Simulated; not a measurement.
# Simulated STM of Au(110)-(1x2)-Si, longbridge site, part 2 of 3

Wanted: filled- and empty-state images of Au(110)-(1x2)-Si, longbridge site.

Plane-wave DFT, r2SCAN, built-in PAW (the session's first sound run).

So far, work function, upper face (eV): step 2 (relaxation) 4.92.

### 3. Band densities for the images

This step: plane-wave DFT, r2SCAN, built-in PAW; Tersoff-Hamann images.

In the Tersoff-Hamann model the current follows the density of the states between the Fermi level and the bias, at the tip's place. That density is a faint tail, so the mesh is dense, empty bands are added and converged tightly, and narrow windows give the spectrum.

Input file input.yaml:

```yaml
crystal:
  lattice:
    - [8.16, 0.0, 0.0]
    - [0.0, 2.8849956672, 0.0]
    - [0.0, 0.0, 24.2476029208]
  atoms:
    - { symbol: Au, position: [0.0, 0.0, 0.3505501153] }
    - { symbol: Au, position: [0.5, 0.0, 0.3505501153] }
    - { symbol: Au, position: [0.25, 0.5, 0.4100404426] }
    - { symbol: Au, position: [0.75, 0.5, 0.4100404426] }
    - { symbol: Au, position: [-0.0090391677, 0.0, 0.4731065434] }
    - { symbol: Au, position: [0.5090391677, 0.0, 0.4731065434] }
    - { symbol: Au, position: [0.25, 0.5, 0.5284114542] }
    - { symbol: Au, position: [0.75, 0.5, 0.5419292198] }
    - { symbol: Au, position: [0.0059492748, 0.0, 0.597312806] }
    - { symbol: Au, position: [0.4940507252, 0.0, 0.597312806] }
    - { symbol: Si, position: [0.25, 0.0, 0.6517840207] }
kpoints:
  mp_grid: { grid: [8, 20, 1] }
hamiltonian:
  xc: r2scan
scf:
  occupations: { method: fermi_dirac, width: 0.05 }
  convergence: { dr2_threshold: 1.0e-09 }
  n_extra_bands: 23
efield:
  axis: 3
  dipole_correction: true
  ramp_position: 0.97
  ramp_width: 0.06
output:
  band_densities:
    - { e_range: [-0.3, 0] }
    - { e_range: [-1.0, 0] }
    - { e_range: [-2.0, 0] }
    - { e_range: [0, 0.3] }
    - { e_range: [0, 1.0] }
    - { e_range: [0, 2.0] }
    - { e_range: [-2.0, -1.8] }
    - { e_range: [-1.8, -1.6] }
    - { e_range: [-1.6, -1.4] }
    - { e_range: [-1.4, -1.2] }
    - { e_range: [-1.2, -1.0] }
    - { e_range: [-1.0, -0.8] }
    - { e_range: [-0.8, -0.6] }
    - { e_range: [-0.6, -0.4] }
    - { e_range: [-0.4, -0.2] }
    - { e_range: [-0.2, 0.0] }
    - { e_range: [0.0, 0.2] }
    - { e_range: [0.2, 0.4] }
    - { e_range: [0.4, 0.6] }
    - { e_range: [0.6, 0.8] }
    - { e_range: [0.8, 1.0] }
    - { e_range: [1.0, 1.2] }
    - { e_range: [1.2, 1.4] }
    - { e_range: [1.4, 1.6] }
    - { e_range: [1.6, 1.8] }
    - { e_range: [1.8, 2.0] }
  band_residual_tolerance: 0.0001
  dos: { projected: true, e_range: [-5, 4] }
  write_potential: true
  write_density: true
  volumetric_format: npy
```

Command:

```bash
> dft run input.yaml --threads 8 --pin off --max-ram 12288MiB --backend cpu --events-out ev --progress --plain --runs-dir out
```

Numbers of over 12 decimals in the logs are rounded to 6 here.

The program printed:

```text
[...]
Crystal: 11 atoms, lattice volume = 570.827 Å³
Basis set: ecut = 500 eV, 14519 PW (Γ), exchange–correlation on 240×96×720 points (64 copies of the dense FFT grid, shifted against one another)
Bands: 120, of which v1, the nominal top of the filled ones, is band 97 counted from 1 (96 counted from 0)
Symmetry: 4 space group operations
[...]
k-points: 55 of 160
[...]
SCF iter   1: F=—  HF=-132270.817420 eV  |F-HF|=—  |Δ(HF+E_count)|=         —  Δρ=8.44e-3  dr2=6.54e-1  dr2_τ=4.94e-2  ethr=1.77e-3  p=-0.016 e·Å  D=-5.14e-3 V/Å  ΔV_dip=0.12 eV  dr2_dipole=1.05e-1  V_vac-E_F(+/−)=4.94/4.82 eV  ⟨swp⟩=7.7  Hψ=28017  notcnv=0  defer=400
[...]
SCF iter  13: F=-132270.777787 eV  HF=-132270.777787 eV  |F-HF|=2.91e-11  |Δ(HF+E_count)|=  8.44e-10  Δρ=3.41e-8  dr2=2.62e-11  dr2_τ=7.36e-13  ethr=1.00e-12  p=0.012 e·Å  D=3.79e-3 V/Å  ΔV_dip=-0.09 eV  dr2_dipole=4.93e-12  V_vac-E_F(+/−)=4.90/5.00 eV  ⟨swp⟩=8.8  Hψ=18388  notcnv=0
SCF 1 converged in 13 iterations: F = -132270.777787 eV  dr2 = 2.62e-11
[...]
SCF converged after 13 iterations
[...]
Free energy (F): -132270.777787 eV
[...]
Internal energy: -132270.752334 eV  (E = F + TS)
E sigma→0 (E₀):  -132270.765061 eV
Entropy (-TS):   -0.025453 eV (-2.314 meV/atom)
Fermi energy:    2.988463 eV
Dipole field:    D = 0.003786 V/Å  (p = 0.011942 e·Å, saw-weighted, corrected)
Work function:   Φ+ = 4.9036 eV   Φ− = 4.9954 eV
[...]
--- Band table (eV; the first three rows and the last of 55) ---
  k-point 0: bands = [... 93 lower, 0.9664, 1.0456, 1.1728, 1.3064, 1.5539, 1.8674, 2.6776, 3.4530, ... 19 higher]
  k-point 1: bands = [... 93 lower, 0.9095, 1.0235, 1.1652, 1.4052, 1.6434, 2.0236, 2.8916, 3.5171, ... 19 higher]
  k-point 2: bands = [... 93 lower, 0.8898, 1.0011, 1.3126, 1.5406, 1.9155, 2.3676, 3.3567, 3.7148, ... 19 higher]
  k-point 54: bands = [... 93 lower, 3.2763, 3.2918, 3.4911, 4.0479, 4.5180, 4.5461, 4.6200, 5.0432, ... 19 higher]
--- Band densities, each state counted as filled ---
  window                                       electrons  max residual (eV)  cut levels
  e_range: [-0.3, 0]                            1.012500             2.2e-6           0
  e_range: [-1, 0]                              3.425000             2.2e-6           0
  e_range: [-2, 0]                              9.537500             2.2e-6           0
  e_range: [0, 0.3]                             1.100000             3.9e-6           0
  e_range: [0, 1]                               3.700000             3.6e-5           0
  e_range: [0, 2]                               7.225000             3.6e-5           0
  e_range: [-2, -1.8]                           2.862500             1.1e-6           0
  e_range: [-1.8, -1.6]                         0.812500             1.0e-6           0
  e_range: [-1.6, -1.4]                         0.950000             2.0e-6           0
  e_range: [-1.4, -1.2]                         0.875000             2.0e-6           0
  e_range: [-1.2, -1]                           0.612500             1.8e-6           0
  e_range: [-1, -0.8]                           0.687500             2.2e-6           0
  e_range: [-0.8, -0.6]                         0.900000             2.2e-6           0
  e_range: [-0.6, -0.4]                         0.712500             2.1e-6           0
  e_range: [-0.4, -0.2]                         0.537500             2.2e-6           0
  e_range: [-0.2, 0]                            0.587500             1.9e-6           0
  e_range: [0, 0.2]                             0.800000             3.3e-6           0
  e_range: [0.2, 0.4]                           0.637500             7.2e-6           0
  e_range: [0.4, 0.6]                           0.812500             1.1e-5           0
  e_range: [0.6, 0.8]                           0.800000             3.6e-5           0
  e_range: [0.8, 1]                             0.650000             1.1e-5           0
  e_range: [1, 1.2]                             0.800000             3.0e-5           0
  e_range: [1.2, 1.4]                           0.825000             9.7e-6           0
  e_range: [1.4, 1.6]                           0.850000             2.2e-5           0
  e_range: [1.6, 1.8]                           0.650000             1.2e-5           0
  e_range: [1.8, 2]                             0.400000             1.4e-5           0
```

Run time: 6.3 min. Hardware: 8 threads of Arm Neoverse N1, shared host; peak memory 7.3 GiB.

This step gave:

* energy at zero smearing: -132270.7651 eV
* work function, upper face: 4.904 eV
* work function, lower face: 4.995 eV
* dipole along the normal: 0.01194 e·Å
* decay constant at -0.3 V: 1.277 Å⁻¹
* decay constant at -1 V: 1.304 Å⁻¹
* decay constant at -2 V: 1.336 Å⁻¹
* decay constant at +0.3 V: 1.301 Å⁻¹
* decay constant at +1 V: 1.223 Å⁻¹
* decay constant at +2 V: 1.115 Å⁻¹
* step between the vacuum levels: -0.09179 eV

Tip height over the top atom over a1 and a2. Constant current at the density 1.527e-06 e/Å^3, sample bias +0.3 V.

Values in Å, 12 rows by 16 columns, each cell a mean:
```
3.93 4.14 4.28 4.36 4.37 4.33 4.22 4.05 3.80 3.50 3.18 2.93 2.87 3.03 3.33 3.65
3.92 4.13 4.27 4.35 4.36 4.32 4.21 4.04 3.79 3.49 3.17 2.92 2.86 3.02 3.32 3.64
3.90 4.11 4.25 4.33 4.34 4.30 4.19 4.02 3.77 3.47 3.16 2.92 2.86 3.01 3.30 3.62
3.88 4.09 4.23 4.31 4.32 4.28 4.17 4.00 3.75 3.46 3.14 2.91 2.85 3.00 3.28 3.60
3.86 4.07 4.21 4.29 4.31 4.26 4.15 3.98 3.74 3.44 3.13 2.90 2.84 2.99 3.27 3.58
3.85 4.06 4.20 4.28 4.30 4.25 4.14 3.97 3.73 3.43 3.12 2.90 2.84 2.98 3.26 3.57
3.86 4.06 4.20 4.28 4.30 4.25 4.15 3.98 3.73 3.43 3.13 2.90 2.84 2.99 3.27 3.58
3.87 4.08 4.22 4.30 4.31 4.27 4.16 3.99 3.74 3.45 3.14 2.90 2.85 2.99 3.28 3.59
3.89 4.10 4.24 4.32 4.33 4.29 4.18 4.01 3.76 3.47 3.15 2.91 2.85 3.00 3.29 3.61
3.91 4.12 4.26 4.34 4.35 4.31 4.20 4.03 3.78 3.48 3.16 2.92 2.86 3.02 3.31 3.63
3.93 4.13 4.27 4.35 4.37 4.32 4.22 4.05 3.80 3.50 3.18 2.93 2.86 3.03 3.32 3.64
3.93 4.14 4.28 4.36 4.38 4.33 4.22 4.05 3.81 3.50 3.18 2.93 2.87 3.03 3.33 3.65
```
Columns: a1 from 0 to 0.967; rows upwards: a2 from 0 to 0.958.

Tip height over the top atom over a1 and a2. Constant current at the density 2.516e-05 e/Å^3, sample bias +2 V.

Ten even steps from '0' (2.93 Å) to '9' (4.41 Å):
```
677899999999877654211000011245
677899999999877653211000011235
677899999999877653211000011235
677899999999877653211000011235
677899999999877643210000001234
567899999999876543210000001234
567889999998876543210000001234
567889999998876543210000001234
567889999998876543210000001234
567889999998876543210000001234
567889999998876543210000001234
567889999998876543210000001234
567889999998876543210000001234
567889999998876543210000001234
567889999998876543210000001234
567889999998876543210000001234
567889999998876543210000001234
567899999999876543210000001234
677899999999877643210000001234
677899999999877653211000011235
677899999999877653211000011235
677899999999877653211000011235
677899999999877654211000011245
677899999999877654211000011245
```
Columns: a1 from 0 to 0.967; rows upwards: a2 from 0 to 0.958.

Tip height over the top atom over a1 and a2. Constant current at the density 1.614e-06 e/Å^3, sample bias -0.3 V.

Ten even steps from '_' (2.83 Å) to '@' (4.35 Å):
```
**##%%%%@@@@@@@@@@@@@@@@%%%%##**++==--::..________..::--==++
**##%%%%@@@@@@@@@@@@@@@@%%%%##**++==--::..________..::--==++
**##%%%%@@@@@@@@@@@@@@@@%%%%##**++==--::..________..::--==++
**##%%%%@@@@@@@@@@@@@@@@%%%%##**++==--::..________..::--==++
**##%%%%@@@@@@@@@@@@@@@@%%%%##**++==--::..________..::--==++
**##%%%%@@@@@@@@@@@@@@@@%%%%##**++==--::..________..::--==++
**##%%%%@@@@@@@@@@@@@@@@%%%%##**++==--::..________..::--==++
**##%%%%@@@@@@@@@@@@@@@@%%%%##**++==--::..________..::--==++
**##%%%%@@@@@@@@@@@@@@@@%%%%##**++==--::..________..::--==++
**##%%%%@@@@@@@@@@@@@@@@%%%%##**++==--::..________..::--==++
**##%%%%@@@@@@@@@@@@@@@@%%%%##**++==--::..________..::--==++
**##%%%%@@@@@@@@@@@@@@@@%%%%##**++==--::..________..::--==++
**##%%%%@@@@@@@@@@@@@@@@%%%%##**++==--::..________..::--==++
**##%%%%@@@@@@@@@@@@@@@@%%%%##**++==--::..________..::--==++
**##%%%%@@@@@@@@@@@@@@@@%%%%##**++==--::..________..::--==++
**##%%%%@@@@@@@@@@@@@@@@%%%%##**++==--::..________..::--==++
**##%%%%@@@@@@@@@@@@@@@@%%%%##**++==--::..________..::--==++
**##%%%%@@@@@@@@@@@@@@@@%%%%##**++==--::..________..::--==++
**##%%%%@@@@@@@@@@@@@@@@%%%%##**++==--::..________..::--==++
**##%%%%@@@@@@@@@@@@@@@@%%%%##**++==--::..________..::--==++
**##%%%%@@@@@@@@@@@@@@@@%%%%##**++==--::..________..::--==++
**##%%%%@@@@@@@@@@@@@@@@%%%%##**++==--::..________..::--==++
**##%%%%@@@@@@@@@@@@@@@@%%%%##**++==--::..________..::--==++
**##%%%%@@@@@@@@@@@@@@@@%%%%##**++==--::..________..::--==++
```
Columns: a1 from 0 to 0.967; rows upwards: a2 from 0 to 0.958.

Tip height over the top atom over a1 and a2. Constant current at the density 8.805e-06 e/Å^3, sample bias -2 V.

Values in Å, 12 rows by 16 columns, each cell a mean:
```
3.89 4.11 4.26 4.34 4.35 4.31 4.20 4.01 3.75 3.44 3.14 2.91 2.86 3.00 3.27 3.59
3.88 4.10 4.25 4.33 4.35 4.30 4.19 4.01 3.75 3.44 3.13 2.91 2.85 2.99 3.27 3.59
3.88 4.10 4.25 4.33 4.35 4.30 4.19 4.01 3.74 3.43 3.12 2.90 2.85 2.99 3.26 3.58
3.87 4.09 4.24 4.33 4.34 4.30 4.18 4.00 3.74 3.43 3.12 2.89 2.84 2.98 3.25 3.58
3.87 4.09 4.24 4.32 4.34 4.29 4.18 4.00 3.73 3.42 3.11 2.88 2.83 2.97 3.25 3.57
3.87 4.09 4.24 4.32 4.34 4.29 4.18 3.99 3.73 3.42 3.11 2.88 2.83 2.97 3.25 3.57
3.87 4.09 4.24 4.32 4.34 4.29 4.18 3.99 3.73 3.42 3.11 2.88 2.83 2.97 3.25 3.57
3.87 4.09 4.24 4.32 4.34 4.29 4.18 4.00 3.73 3.42 3.11 2.89 2.83 2.97 3.25 3.57
3.88 4.10 4.25 4.33 4.34 4.30 4.18 4.00 3.74 3.43 3.12 2.90 2.84 2.98 3.26 3.58
3.88 4.10 4.25 4.33 4.35 4.30 4.19 4.01 3.75 3.44 3.13 2.90 2.85 2.99 3.27 3.59
3.89 4.11 4.25 4.34 4.35 4.31 4.19 4.01 3.75 3.44 3.13 2.91 2.86 3.00 3.27 3.59
3.89 4.11 4.26 4.34 4.36 4.31 4.20 4.01 3.75 3.45 3.14 2.91 2.86 3.00 3.27 3.59
```
Columns: a1 from 0 to 0.967; rows upwards: a2 from 0 to 0.958.

Density over a1 and a2. Constant height 4 Å over the top atom, sample bias +2 V.

Values in units of 1e-5 e/Å³, 12 rows by 16 columns, each cell a mean:
```
2.1 3.5 5.1 6.4 6.7 5.9 4.4 2.8 1.6 0.9 0.5 0.4 0.4 0.4 0.7 1.2
2.1 3.4 5.0 6.2 6.5 5.7 4.3 2.7 1.6 0.9 0.5 0.4 0.4 0.4 0.7 1.2
2.0 3.3 4.8 6.0 6.3 5.5 4.1 2.7 1.5 0.9 0.5 0.4 0.3 0.4 0.7 1.1
1.9 3.2 4.6 5.8 6.0 5.3 4.0 2.6 1.5 0.9 0.5 0.4 0.3 0.4 0.6 1.1
1.9 3.1 4.5 5.6 5.8 5.1 3.8 2.5 1.4 0.8 0.5 0.4 0.3 0.4 0.6 1.1
1.9 3.0 4.4 5.5 5.7 5.1 3.8 2.5 1.4 0.8 0.5 0.4 0.3 0.4 0.6 1.1
1.9 3.1 4.4 5.5 5.8 5.1 3.8 2.5 1.4 0.8 0.5 0.4 0.3 0.4 0.6 1.1
1.9 3.1 4.5 5.6 5.9 5.2 3.9 2.5 1.5 0.8 0.5 0.4 0.3 0.4 0.6 1.1
2.0 3.3 4.7 5.9 6.2 5.4 4.0 2.6 1.5 0.9 0.5 0.4 0.3 0.4 0.7 1.1
2.0 3.4 4.9 6.1 6.4 5.6 4.2 2.7 1.6 0.9 0.5 0.4 0.3 0.4 0.7 1.1
2.1 3.5 5.1 6.3 6.6 5.8 4.3 2.8 1.6 0.9 0.5 0.4 0.4 0.4 0.7 1.2
2.1 3.5 5.1 6.4 6.7 5.9 4.4 2.8 1.6 0.9 0.5 0.4 0.4 0.4 0.7 1.2
```
Columns: a1 from 0 to 0.967; rows upwards: a2 from 0 to 0.958.

Table of local density of states 4 A over the top atom by energy, zero at the Fermi level; values in e/(Å³ eV):

| energy (eV) | mean over the cell | over Si (atom 11) | over Au (atom 9) |
| --- | --- | --- | --- |
| -1.90 | 1.6e-6 | 4.4e-6 | 1.1e-6 |
| -1.70 | 1.4e-6 | 4.4e-6 | 1.0e-6 |
| -1.50 | 4.0e-6 | 1.2e-5 | 2.1e-6 |
| -1.30 | 4.3e-6 | 1.3e-5 | 2.7e-6 |
| -1.10 | 5.8e-6 | 1.7e-5 | 3.6e-6 |
| -0.90 | 6.9e-6 | 1.9e-5 | 4.5e-6 |
| -0.70 | 5.7e-6 | 1.5e-5 | 3.9e-6 |
| -0.50 | 4.3e-6 | 1.2e-5 | 2.8e-6 |
| -0.30 | 5.5e-6 | 1.5e-5 | 3.8e-6 |
| -0.10 | 4.6e-6 | 1.2e-5 | 3.2e-6 |
| 0.10 | 5.0e-6 | 1.4e-5 | 3.9e-6 |
| 0.30 | 5.8e-6 | 1.7e-5 | 4.3e-6 |
| 0.50 | 7.7e-6 | 2.3e-5 | 5.3e-6 |
| 0.70 | 9.2e-6 | 2.9e-5 | 5.8e-6 |
| 0.90 | 1.1e-5 | 3.1e-5 | 5.8e-6 |
| 1.10 | 1.7e-5 | 5.1e-5 | 1.2e-5 |
| 1.30 | 1.6e-5 | 4.6e-5 | 1.1e-5 |
| 1.50 | 2.3e-5 | 5.7e-5 | 1.7e-5 |
| 1.70 | 1.1e-5 | 2.8e-5 | 9.0e-6 |
| 1.90 | 2.0e-5 | 4.8e-5 | 1.7e-5 |

States from -0.3 to 0 eV. The planar mean of the window's density by height over the top atom:

| height over the top atom (Å) | planar mean of the window's density (e/Å³) |
| --- | --- |
| 1.50 | 7.8e-4 |
| 1.75 | 4.5e-4 |
| 2.00 | 2.5e-4 |
| 2.25 | 1.4e-4 |
| 2.50 | 7.3e-5 |
| 2.75 | 3.9e-5 |
| 3.00 | 2.1e-5 |
| 3.25 | 1.1e-5 |
| 3.50 | 5.8e-6 |
| 3.75 | 3.1e-6 |
| 4.00 | 1.6e-6 |
| 4.25 | 8.5e-7 |
| 4.50 | 4.5e-7 |
| 4.75 | 2.4e-7 |
| 5.00 | 1.3e-7 |
| 5.25 | 6.7e-8 |
| 5.50 | 3.6e-8 |
| 5.75 | 1.9e-8 |
| 6.00 | 1.0e-8 |
| 6.25 | 5.4e-9 |
| 6.50 | 2.9e-9 |
| 6.75 | 1.5e-9 |

Projected DOS per atom over height of the atomic layer and energy from the Fermi level. Layers: Au2 Au2 Au2 Au2 Au2 Si from below.

Ten even steps from '0' (0.09 states/eV) to '9' (4.14 states/eV), each cell a mean:
```
000000
000001
000001
000000
000001
000000
000001
000001
000001
000001
000001
000001
000001
000001
543210
955521
643540
755650
634450
644450
556580
464450
```
Columns: height of the atomic layer (Å) from 8.5 to 15.8 (not evenly spaced); rows upwards: energy from the Fermi level (eV) from -4.97 to 3.92.

Band density in the ca plane at fractional y = 0.000, with atoms of Au and Si within 0.2 Å of it.

Ten steps, logarithmic in the rise over the least value, from '0' (0.00 × 1e-2 Å⁻³) to '9' (4.08 × 1e-2 Å⁻³), each cell a mean:
```
45668763346798754457876643210000000000000000
45666653345767654456666542110000000000000000
34565533334555544455555432100000000000000000
23444433334444434455443321000000000000000000
12334333444333334444443211000000000000000000
12333333444333334444433211000000000000000000
23344433344443334444443221000000000000000000
34555433334555444455544321100000000000000000
35666543345666654456665532100000000000000000
45667753346788754457776543210000000000000000
46679863346798654457986654211000000000000000
46678753347888654357997554321100000000000000
45666643245667643346785565432100000000000000
34565543334455443334456776643210000000000000
23454433333334443334567777754210000000000000
22344444443333444334567656765310000000000000
12334444443333444334567656765310000000000000
23444433433333444334567767764310000000000000
34555433333444443334557777654210000000000000
35666543334556543335665666543110000000000000
46667753346777653346897555432100000000000000
46679863346898654357997554321000000000000000
```
Columns run along c (16.0 Å, from fractional 0.29 to 0.95 of the cell), rows up along a (8.2 Å). Atoms in or near the plane, at fractional coordinates: Au at (0.35, 0.00), Au at (0.35, 0.50), Au at (0.47, 0.99), Au at (0.47, 0.51), Au at (0.60, 0.01), Au at (0.60, 0.49), Si at (0.65, 0.25).

Band density in the ca plane at fractional y = 0.000, with atoms of Au and Si within 0.2 Å of it.

Ten steps, logarithmic in the rise over the least value, from '0' (0.00 Å⁻³) to '9' (0.13 Å⁻³), each cell a mean:
```
46778864346898854468876653210000000000000000
45676653246777754456776542110000000000000000
34565533334555544455555432100000000000000000
23444433333444434445544321000000000000000000
12333333333333334444443211000000000000000000
12333333333333334444443211000000000000000000
23344333333333334445443321000000000000000000
34555433334455444455554431100000000000000000
35666543235666644455666542100000000000000000
46777763246888754467876643210000000000000000
46779864357898754468987653211000000000000000
46778864357888753357998654321100000000000000
45676753245667643346886555432100000000000000
34565532234445443334556666653210000000000000
23444433333334443334567777764310000000000000
12333333333333444334567656775320000000000000
12333333433333444344567556775321000000000000
23344333333333444334567767765310000000000000
34555433333344443334556777654210000000000000
35666643235556543345665666543210000000000000
46777763246778653357997554432100000000000000
46779864357898753368998654321000000000000000
```
Columns run along c (16.0 Å, from fractional 0.29 to 0.95 of the cell), rows up along a (8.2 Å). Atoms in or near the plane, at fractional coordinates: Au at (0.35, 0.00), Au at (0.35, 0.50), Au at (0.47, 0.99), Au at (0.47, 0.51), Au at (0.60, 0.01), Au at (0.60, 0.49), Si at (0.65, 0.25).

[end of part 2 of 3]

[Logs are printed without paths, hosts, clocks, repeated set-up lines and the standing remarks that a program may print on its own settings, such as how far it seeks lower states.]

[Hosts, paths, dates, database ids (printed as entryN), source tags and the programs' standing remarks are cut or masked in the printed files.]
